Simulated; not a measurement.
**Localised basis functions on liquid Cu at 1700 K (61 atoms)**

The cell holds 61 atoms: 61 Cu. Its edges and angles: a = 9.490 Å, b = 9.490 Å, c = 9.490 Å, α = 90.0°, β = 90.0°, γ = 90.0°. 61 atoms (61 Cu) placed at random at 8.04 g/cm^3, melted at 1900 K for 10 ps at fixed volume with the EAM Cu potential (Mishin et al., Phys. Rev. B 63, 224106 (2001)). Snapshot at the end of a hold of 10 ps at 1700 K and zero pressure.

| Property | Result |
| --- | --- |
| method | Kohn-Sham DFT, PBE, PAW (set soft_2), plane waves (and 2 further levels or steps) |
| program | unnamed code |
| settings of one run | cutoff 420 eV, 2×2×2 k-mesh, Fermi-Dirac occupations, smearing width 0.1 eV |
| cost | 5 runs, 7.8 min in all on 8 threads of Arm Neoverse V2, shared host (the runs of this entry) |
| notes | The program’s warnings: slots ram shed. 47 levels are partly filled, by over 2 % (on the run’s k-points), as in a metal. The pressure of -3.1 GPa is that of one thermal frame, in which the classical model’s bond lengths enter as well as the volume, without the kinetic term. The electron count is odd and the run has no spin polarisation. |
| free energy per atom | -6624.8413 eV/atom |
| pressure | -3.144 GPa |
| r.m.s. force component | 0.8895 eV/Å |
| wall time of the 3 DFT runs | 7.8 min |

Against plane waves at 420 eV, the forces differ by 1.3 meV/Å (0.15 %) with support functions medium. Differences between support functions and plane waves include what basis error the plane-wave run still has.

[Hosts, paths, dates, database ids (printed as entryN), source tags and the programs' standing remarks are cut or masked in the printed files.]
